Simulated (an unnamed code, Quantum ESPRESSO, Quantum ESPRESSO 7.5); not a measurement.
**Charging honeycomb PN, 1 layer**

Aim: potential against charge for honeycomb PN, 1 layer facing a metal electrode, and the capacitance that follows.

Calculated with Quantum ESPRESSO 7.5; plane-wave DFT, LDA, GBRV ultrasoft pseudopotentials (geometry by the unnamed code with PAW datasets; geometry under PBE).

### 1. Set-up

The cell holds 2 atoms: 1 N and 1 P. Its edges and angles: a = 2.730 Å, b = 2.730 Å, c = 16.860 Å, α = 90.0°, β = 90.0°, γ = 120.0°. It derives from PN. Vacuum lies along c.

As a file:

```cif
data_structure
_symmetry_space_group_name_H-M 'P 1'
_symmetry_Int_Tables_number 1
_cell_length_a 2.7300
_cell_length_b 2.7300
_cell_length_c 16.8600
_cell_angle_alpha 90.000
_cell_angle_beta 90.000
_cell_angle_gamma 120.000
_cell_volume 108.82
loop_
_atom_site_label
_atom_site_type_symbol
_atom_site_fract_x
_atom_site_fract_y
_atom_site_fract_z
_atom_site_occupancy
N1 N 0.66667 0.33333 0.47450 1
P2 P 0.33333 0.66667 0.52550 1
```

This sheet is a model structure: its symmetry is held, and its stability is not tested here.

### 2. Relaxation with the unnamed code

The geometry comes first, from a plane-wave PAW code, so that the later runs on this slab share one structure.

The input, input.yaml:

```yaml
crystal:
  lattice:
    - [2.73, 0.0, 0.0]
    - [-1.365, 2.3642493523, 0.0]
    - [0.0, 0.0, 16.86]
  atoms:
    - { symbol: "N", position: [0.6666666667, 0.3333333333, 0.4744958482] }
    - { symbol: P, position: [0.3333333333, 0.6666666667, 0.5255041518] }
kpoints:
  mp_grid: { grid: [12, 12, 1] }
hamiltonian:
  xc: pbe
scf:
  occupations: { method: fermi_dirac, width: 0.05 }
  convergence: { dr2_threshold: 1.0e-08 }
efield:
  axis: 3
  dipole_correction: true
  ramp_position: 0.97
  ramp_width: 0.04
relax:
  f_tol: 0.01
  cell: { fix: [c, alpha, beta] }
output:
  write_potential: true
  write_density: true
  volumetric_format: npy
```

Launch:

```
$ dft run input.yaml --threads 2 --pin off --max-ram 4096MiB --backend cpu --events-out ev --progress --plain --runs-dir out
```

Numbers of over 12 decimals in the logs are rounded to 6 here.

What it wrote:

```text
Warning: relax.cell: scf.convergence.dr2_threshold = 1e-8 eV is looser than the 2e-10 eV advised for a relaxation that steers and ends on the stress (1e-10 eV for each atom of the cell: 2). What an SCF threshold leaves in a stress goes as its square root, and in the free energy as the threshold itself, and one threshold admits the most on a small cell: [figures from the program's tests cut] Set scf.convergence.dr2_threshold to 2e-10 eV or tighter. The threshold is an SCF's pass mark: one that does not reach it within its budget of iterations ends unconverged, or closes short of it on a stop that the run arms, and scf.convergence.dr2_threshold's page says what that costs each kind of run
Engine: dft, aarch64-unknown-linux-gnu
Pseudopotentials: kind: paw
Pseudopotential: N, paw, valence charge 5, recommended cutoff 420 eV (normal), N.paw
Pseudopotential: P, paw, valence charge 5, recommended cutoff 420 eV (normal), P.paw
Functional definition: PBE
  parameter kappa = 0.804
  parameter beta = 0.066725
  exchange = pbe_x(kappa = kappa, mu = beta*pi^2/3)
  correlation = pbe_c(beta = beta)
Crystal: 2 atoms, lattice volume = 108.821 Å³
Basis set: ecut = 420 eV, 2139 PW (Γ), exchange–correlation on 40×40×240 points (8 copies of the dense FFT grid, shifted against one another)
Bands: 9, of which v1, the nominal top of the filled ones, is band 5 counted from 1 (4 counted from 0)
Symmetry: 6 space group operations
Space group: P3m1 (ITA 156), of the structure as read, at distance tolerance 4.8e-5 Å
k-points: 19 of 144 (time reversal used)
Non-local potential: N, projectors of the file, l = 0: 2, l = 1: 2, l = 2: 1
Non-local potential: P, projectors of the file, l = 0: 2, l = 1: 2, l = 2: 2
PAW form: soft (Blöchl's): semilocal exchange-correlation on the pseudo side does not see the compensation charge
PAW one-centre angular grid: N, 110 points (default); XC on 64 Gauss nodes
PAW one-centre angular grid: P, 110 points (default); XC on 64 Gauss nodes
Initial density: superposition of atomic densities (neutral atoms: chi_scale 0, normalization atom), corrected by the library's trained network
Initial wavefunctions: pseudopotential atomic-orbital guess
Functional: x = pbe(κ = 0.804, μ = 0.219515), c = pbe(β = 0.066725)
SCF iter   1: F=—  HF=-1139.084282 eV  |F-HF|=—  |Δ(HF+E_count)|=         —  Δρ=5.44e-3  dr2=5.22e-2  ethr=1.77e-3  p=0.051 e·Å  D=8.40e-2 V/Å  ΔV_dip=-1.42 eV  dr2_dipole=8.00e-3  V_vac-E_F(+/−)=5.15/6.56 eV  ⟨swp⟩=8.4  Hψ=1839  notcnv=0
efield: sawtooth ramp at fractional position 0.9700 (set: `efield.ramp_position`, or a place that a band, a saddle search or an elastic batch's reference lends), width 0.0400; the density the first Hamiltonian is built on has a dipole p = 0.051 e·Å; the dipole correction subtracts the counter field D = 8.40e-2 V/Å, which shifts the + side's vacuum level by -1.42 eV against the − side's; the planar-averaged density in the ramp window peaks in size at 1.1e-4 e/Å³
preconditioner: auto → none  [insulator: Δε(μ)=1.847 eV  Ē_g=13.855 eV  σ=0.050 eV  W_gap=1.00  n_scr=8 (ndim 8)  ℏωp=11.3 eV  f_vac=0.709  D(μ)=0.00/eV (n_scr^D=0)  ε∞_Penn≈1.7]
SCF iter   2: F=—  HF=-1139.095808 eV  |F-HF|=—  |Δ(HF+E_count)|=   1.15e-2  Δρ=6.42e-3  dr2=1.12e-1  ethr=5.22e-4  p=0.002 e·Å  D=2.50e-3 V/Å  ΔV_dip=-0.04 eV  dr2_dipole=1.47e-2  V_vac-E_F(+/−)=6.08/6.12 eV  ⟨swp⟩=4.3  Hψ=558  notcnv=0
SCF iter   3: F=—  HF=-1139.074261 eV  |F-HF|=—  |Δ(HF+E_count)|=   2.15e-2  Δρ=1.94e-3  dr2=3.82e-3  ethr=5.22e-4  p=0.024 e·Å  D=4.03e-2 V/Å  ΔV_dip=-0.68 eV  dr2_dipole=1.56e-4  V_vac-E_F(+/−)=5.70/6.38 eV  ⟨swp⟩=3.1  Hψ=380  notcnv=0
SCF iter   4: F=—  HF=-1139.074523 eV  |F-HF|=—  |Δ(HF+E_count)|=   2.62e-4  Δρ=4.69e-4  dr2=1.46e-4  ethr=3.82e-5  p=0.025 e·Å  D=4.12e-2 V/Å  ΔV_dip=-0.69 eV  dr2_dipole=4.22e-6  V_vac-E_F(+/−)=5.72/6.41 eV  ⟨swp⟩=3.0  Hψ=348  notcnv=0
SCF iter   5: F=—  HF=-1139.074650 eV  |F-HF|=—  |Δ(HF+E_count)|=   1.27e-4  Δρ=1.09e-4  dr2=1.32e-5  ethr=1.46e-6  p=0.024 e·Å  D=3.99e-2 V/Å  ΔV_dip=-0.67 eV  dr2_dipole=8.44e-7  V_vac-E_F(+/−)=5.74/6.41 eV  ⟨swp⟩=2.5  Hψ=335  notcnv=0
SCF iter   6: F=—  HF=-1139.074672 eV  |F-HF|=—  |Δ(HF+E_count)|=   2.11e-5  Δρ=2.46e-5  dr2=5.02e-7  ethr=1.32e-7  p=0.024 e·Å  D=4.00e-2 V/Å  ΔV_dip=-0.67 eV  dr2_dipole=6.98e-8  V_vac-E_F(+/−)=5.74/6.41 eV  ⟨swp⟩=2.6  Hψ=263  notcnv=0
SCF iter   7: F=—  HF=-1139.074672 eV  |F-HF|=—  |Δ(HF+E_count)|=   4.67e-7  Δρ=6.75e-6  dr2=7.55e-8  ethr=5.02e-9  p=0.024 e·Å  D=4.02e-2 V/Å  ΔV_dip=-0.68 eV  dr2_dipole=8.68e-9  V_vac-E_F(+/−)=5.73/6.41 eV  ⟨swp⟩=2.5  Hψ=284  notcnv=0
SCF iter   8: F=-1139.074672 eV  HF=-1139.074672 eV  |F-HF|=4.91e-9  |Δ(HF+E_count)|=   1.42e-8  Δρ=9.03e-7  dr2=7.29e-10  ethr=1.00e-10  p=0.024 e·Å  D=4.02e-2 V/Å  ΔV_dip=-0.68 eV  dr2_dipole=5.81e-11  V_vac-E_F(+/−)=5.73/6.41 eV  ⟨swp⟩=8.7  Hψ=1188  notcnv=0
SCF 1 converged in 8 iterations: F = -1139.074672 eV  dr2 = 7.29e-10
  greatest PAW one-centre occupation: 0.811 electrons in one spin orbital (limit 2), on the N atom at site 0 (counted from 0), in its partial waves of l = 0
relax step   1: F+E_penalty+E_count = -1139.07467203 eV  Δ(F+E_penalty+E_count) = +0.000e0 eV  max|allowed force component| = 1.397e-1 eV/Å  Δτ_max = 0.0000 Å  P = +0.044 GPa  Ω = 108.821 Å³  fix = [c, alpha, beta]  reactions: c +0.167 GPa  (8 SCF iters, accepted)
Crystal: 2 atoms, lattice volume = 108.510 Å³
Initial density: handed on by an earlier stage of this run
Initial wavefunctions: those handed on with the density
iter 1 solved again at ethr=3.00e-6 eV; its pass at ethr=3.10e-3 eV (dr2=3.00e-4 eV) is discarded
SCF iter   1: F=—  HF=-1139.075373 eV  |F-HF|=—  |Δ(HF+E_count)|=         —  Δρ=3.83e-4  dr2=3.13e-4  ethr=3.00e-6  p=0.024 e·Å  D=4.02e-2 V/Å  ΔV_dip=-0.68 eV  dr2_dipole=4.33e-5  V_vac-E_F(+/−)=5.75/6.42 eV  ⟨swp⟩=2.4  Hψ=1562  notcnv=0
efield: sawtooth ramp at fractional position 0.9700 (set: `efield.ramp_position`, or a place that a band, a saddle search or an elastic batch's reference lends), width 0.0400; the density the first Hamiltonian is built on has a dipole p = 0.024 e·Å; the dipole correction subtracts the counter field D = 4.02e-2 V/Å, which shifts the + side's vacuum level by -0.68 eV against the − side's; the planar-averaged density in the ramp window peaks in size at 7.3e-7 e/Å³
preconditioner: auto → none  [insulator: Δε(μ)=1.820 eV  Ē_g=14.018 eV  σ=0.050 eV  W_gap=1.00  n_scr=8 (ndim 8)  ℏωp=11.3 eV  f_vac=0.710  D(μ)=0.00/eV (n_scr^D=0)  ε∞_Penn≈1.6]
[...]
preconditioner: auto → none  [insulator: Δε(μ)=1.824 eV  Ē_g=14.000 eV  σ=0.050 eV  W_gap=1.00  n_scr=8 (ndim 8)  ℏωp=11.3 eV  f_vac=0.711  D(μ)=0.00/eV (n_scr^D=0)  ε∞_Penn≈1.6]
SCF iter   2: F=—  HF=-1139.075295 eV  |F-HF|=—  |Δ(HF+E_count)|=   1.32e-5  Δρ=5.82e-5  dr2=7.19e-6  ethr=1.00e-7  p=0.026 e·Å  D=4.27e-2 V/Å  ΔV_dip=-0.72 eV  dr2_dipole=8.42e-7  V_vac-E_F(+/−)=5.72/6.44 eV  ⟨swp⟩=2.0  Hψ=259  notcnv=0
SCF iter   3: F=—  HF=-1139.075294 eV  |F-HF|=—  |Δ(HF+E_count)|=   1.00e-6  Δρ=2.87e-5  dr2=2.01e-6  ethr=7.19e-8  p=0.026 e·Å  D=4.31e-2 V/Å  ΔV_dip=-0.73 eV  dr2_dipole=2.63e-7  V_vac-E_F(+/−)=5.71/6.44 eV  ⟨swp⟩=2.5  Hψ=241  notcnv=0
SCF iter   4: F=—  HF=-1139.075294 eV  |F-HF|=—  |Δ(HF+E_count)|=   3.30e-7  Δρ=1.13e-5  dr2=1.97e-7  ethr=2.01e-8  p=0.026 e·Å  D=4.30e-2 V/Å  ΔV_dip=-0.72 eV  dr2_dipole=2.15e-8  V_vac-E_F(+/−)=5.72/6.44 eV  ⟨swp⟩=1.5  Hψ=192  notcnv=0
SCF iter   5: F=-1139.075294 eV  HF=-1139.075294 eV  |F-HF|=3.28e-9  |Δ(HF+E_count)|=   1.56e-8  Δρ=2.24e-6  dr2=5.85e-9  ethr=1.00e-10  p=0.026 e·Å  D=4.29e-2 V/Å  ΔV_dip=-0.72 eV  dr2_dipole=4.94e-10  V_vac-E_F(+/−)=5.72/6.44 eV  ⟨swp⟩=9.1  Hψ=1197  notcnv=0
SCF 3 converged in 5 iterations: F = -1139.075294 eV  dr2 = 5.85e-9
relax step   3: F+E_penalty+E_count = -1139.07529395 eV  Δ(F+E_penalty+E_count) = -1.763e-7 eV  max|allowed force component| = 1.405e-2 eV/Å  Δτ_max = 0.0003 Å  P = +0.033 GPa  Ω = 108.581 Å³  energy of the carried Pulay correction = +1.306e-4 eV  fix = [c, alpha, beta]  reactions: c +0.009 GPa  (5 SCF iters, accepted)
[...]
relax step   4: F+E_penalty+E_count = -1139.07526383 eV  Δ(F+E_penalty+E_count) = +3.013e-5 eV  max|allowed force component| = 7.326e-5 eV/Å  Δτ_max = 0.0002 Å  P = -0.003 GPa  Ω = 108.663 Å³  energy of the carried Pulay correction = +8.570e-5 eV  fix = [c, alpha, beta]  reactions: c -0.009 GPa  (5 SCF iters, accepted)
Initial wavefunctions: pseudopotential atomic-orbital guess (no wavefunctions were taken with the density)
iter 1 solved again at ethr=1.48e-6 eV; its pass at ethr=3.10e-3 eV (dr2=1.48e-4 eV) is discarded
SCF iter   1: F=—  HF=-1139.075147 eV  |F-HF|=—  |Δ(HF+E_count)|=         —  Δρ=5.47e-6  dr2=1.94e-8  ethr=1.48e-6  p=0.026 e·Å  D=4.32e-2 V/Å  ΔV_dip=-0.73 eV  dr2_dipole=1.16e-9  V_vac-E_F(+/−)=5.71/6.44 eV  ⟨swp⟩=3.5  Hψ=2379  notcnv=0
efield: sawtooth ramp at fractional position 0.9700 (set: `efield.ramp_position`, or a place that a band, a saddle search or an elastic batch's reference lends), width 0.0400; the density the first Hamiltonian is built on has a dipole p = 0.026 e·Å; the dipole correction subtracts the counter field D = 4.32e-2 V/Å, which shifts the + side's vacuum level by -0.73 eV against the − side's; the planar-averaged density in the ramp window peaks in size at 7.2e-7 e/Å³
eigensolver tolerance schedule: the retry pair's looser diagonalisation over-reported the residual by 7665.16 of it (diagonalisation noise at an unbounded share of the residual, at the tolerance the schedule requests for it); recorded, not acted on — ethr = c·dr2/N_el stays at c = 1.0e-1
preconditioner: auto → none  [insulator: Δε(μ)=1.823 eV  Ē_g=13.991 eV  σ=0.050 eV  W_gap=1.00  n_scr=8 (ndim 8)  ℏωp=11.3 eV  f_vac=0.711  D(μ)=0.00/eV (n_scr^D=0)  ε∞_Penn≈1.6]
SCF iter   2: F=—  HF=-1139.075162 eV  |F-HF|=—  |Δ(HF+E_count)|=   1.58e-5  Δρ=5.97e-6  dr2=6.96e-8  ethr=1.94e-10  p=0.026 e·Å  D=4.31e-2 V/Å  ΔV_dip=-0.73 eV  dr2_dipole=8.02e-9  V_vac-E_F(+/−)=5.71/6.44 eV  ⟨swp⟩=4.1  Hψ=423  notcnv=0
SCF iter   3: F=-1139.075162 eV  HF=-1139.075162 eV  |F-HF|=1.10e-9  |Δ(HF+E_count)|=   1.18e-8  Δρ=1.93e-6  dr2=1.26e-9  ethr=1.00e-10  p=0.026 e·Å  D=4.32e-2 V/Å  ΔV_dip=-0.73 eV  dr2_dipole=1.00e-10  V_vac-E_F(+/−)=5.71/6.44 eV  ⟨swp⟩=10.3  Hψ=1539  notcnv=0
SCF 5 converged in 3 iterations: F = -1139.075162 eV  dr2 = 1.26e-9
relax step   5: F+E_penalty+E_count = -1139.07516241 eV  Δ(F+E_penalty+E_count) = +1.014e-4 eV  max|allowed force component| = 2.488e-5 eV/Å  Δτ_max = 0.0000 Å  P = -0.004 GPa  Ω = 108.663 Å³  fix = [c, alpha, beta]  reactions: c +0.001 GPa  stress off target by 6.76e-3 GPa on what of the cell is left free  SCF on the basis re-selected at this cell (its energy is not comparable with the rows above)  (3 SCF iters)
basis re-selected at this cell: Δ(F+E_penalty+E_count) = +1.014e-4 eV, ΔP = -0.001 GPa vs the last step (what re-selecting the basis moved, of the pressure what is left beyond the Pulay correction that the steps carried, after the strain that the cell walked since its last selection, with what the two solves' SCF thresholds leave and, on support functions, any second-order correction that the steps lacked; it is no m [...]
WARN: The output density's exchange-correlation potential varies sharply where the density is thin. Do not read a vacuum level from v_tot or v_xc, or from such a field of the output density. On a cell that repeats whose density bears no net charge and no dipole along the vacuum's axis use v_es (v_loc + v_h of the components); under efield.dipole_correction with no amplitude use v_es + v_field, which holds any externa [...]
SCF converged after 3 iterations
Free energy (F): -1139.075162 eV
Harris-Foulkes:  -1139.075162 eV  (|F-HF|=1.10e-9)
Internal energy: -1139.075162 eV  (E = F + TS)
E sigma→0 (E₀):  -1139.075162 eV
Fermi energy:    -2.847396 eV
Dipole field:    D = 0.043139 V/Å  (p = 0.025906 e·Å, saw-weighted, corrected)
Work function:   Φ+ = 5.7143 eV   Φ− = 6.4416 eV
Levels:          The Fermi level and band energies are counted from a zero that moves with the ramp; work functions are not
--- Per-component energies (eV) ---
  E_band       = -110.897782
  E_kinetic    = 202.547341
  E_local      = -3165.107267  (includes V_loc(G=0)·N_el)
  E_nonlocal   = 78.942312
  E_hartree    = 1468.207914
  E_xc         = -121.846101
  E_vxc        = -137.487007  (∫ρ·V_xc dr)
  E_paw        = -696.103733  (= ΣΔE_a)
  E_vpaw       = -26.138079  (= ΣTr[D̂ρ^β])
  E_aug_tail   = 0.000093  (compensation charges beyond the density's cutoff)
  E_efield     = 0.000559  (sawtooth field / dipole correction)
  E_vefield    = -0.071615  (∫n·V_field dr)
  E_ewald      = 1094.283719
  E_smearing   = -0.000000  (= −TS)
  E_closure    = 0.000000  (closes the sum)
  Σ components = -1139.075162   (vs F -1139.075162, Δ=0.00e0)
--- Forces (eV/Å), atoms counted from 1 ---
  atom   1  N      0.00000000     0.00000000    -0.00003087
  atom   2  P      0.00000000    -0.00000000     0.00001890
  max |Σ_I F_I| component: 1.20e-5 eV/Å
--- Stress (GPa, compression-positive) ---
       -0.006765      -0.000000       0.000000
       -0.000000      -0.006765       0.000000
       -0.000000       0.000000       0.000662
  P = ⅓ Tr σ = -0.0043 GPa (-0.043 kbar)
--- Band table (eV; the first three rows and the last of 19) ---
  k-point 0: bands = ["-23.3686", "-11.6584", "-6.1714", "-6.1714", "-4.5575", "0.8665", "2.5469", "2.9674", "2.9674"]
  k-point 1: bands = ["-23.2269", "-11.5345", "-6.9598", "-6.3580", "-4.4002", "1.2948", "2.4532", "2.8584", "3.2079"]
  k-point 2: bands = ["-22.8083", "-11.2235", "-8.5809", "-6.8167", "-4.1327", "1.0150", "2.4930", "3.5703", "3.7190"]
  k-point 18: bands = ["-19.3082", "-14.3545", "-12.0723", "-6.6259", "-4.6590", "-1.4052", "2.2764", "5.9990", "8.2479"]
--- Relaxed structure (4 steps of the walk, 4 accepted, 1 SCFs on fresh bases) ---
  F+E_penalty+E_count = -1139.07516241 eV   max|allowed force component| = 2.488e-5 eV/Å   (the final SCF, on the basis selected at the relaxed cell)
  cell:  # Å, volume = 108.6634 Å³
    - [2.728021, 0, 0]
    - [-1.364010, 2.362535, 0]
    - [0, 0, 16.86]
  atoms:
    - { symbol: N, position: [0.666667, 0.333333, 0.474285] }
    - { symbol: P, position: [0.333333, 0.666667, 0.525715] }
```

Elapsed: 5.2 s, on 2 threads of Arm Neoverse V2, shared host; peak memory 0.33 GiB.

The steps of the relaxation:

```tsv
step	energy less that of the first step (eV)	largest force component (eV/Å)	pressure (GPa)	volume (Å³)
1	0.0000	0.1397	0.04	108.82
2	-0.0006	0.0282	0.06	108.51
3	-0.0006	0.0140	0.03	108.58
4	-0.0006	0.0001	0.00	108.66
5*	-0.0005	0.0000	0.00	108.66
```

Relaxation steps marked * repeat the geometry before them on a plane-wave basis chosen anew for their cell, so energy and pressure can jump there.

```tsv
cell as run	before	after	change
a (Å)	2.730	2.728	-0.1 %
b (Å)	2.730	2.728	-0.1 %
```

The relaxed structure:

```
N P
1.0
     2.72802    0.00000    0.00000
    -1.36401    2.36254    0.00000
     0.00000    0.00000   16.86000
N P
1 1
Direct
  0.66667 0.33333 0.47428
  0.33333 0.66667 0.52572
```

This step gave:

- free energy: -1139.0752 eV
- Fermi energy: -2.847 eV
- gap by band count: 1.823 eV
- symmetry operations: 6
- dipole along the normal: 0.02591 e·Å
- vacuum level at the upper face over a Fermi level inside the gap: 5.714 eV
- vacuum level at the lower face over a Fermi level inside the gap: 6.442 eV

[end of part 1 of 5]

[Logs are printed without paths, hosts, clocks, repeated set-up lines and the standing remarks that a program may print on its own settings, such as how far it seeks lower states.]

[Hosts, paths, dates, database ids (printed as entryN), source tags and the programs' standing remarks are cut or masked in the printed files.]

[Maps of the electrostatic potential energy from the unnamed code leave out the sawtooth potential of an applied field or a dipole correction, so their vacuum need not be flat; planar profiles and work functions include it.]
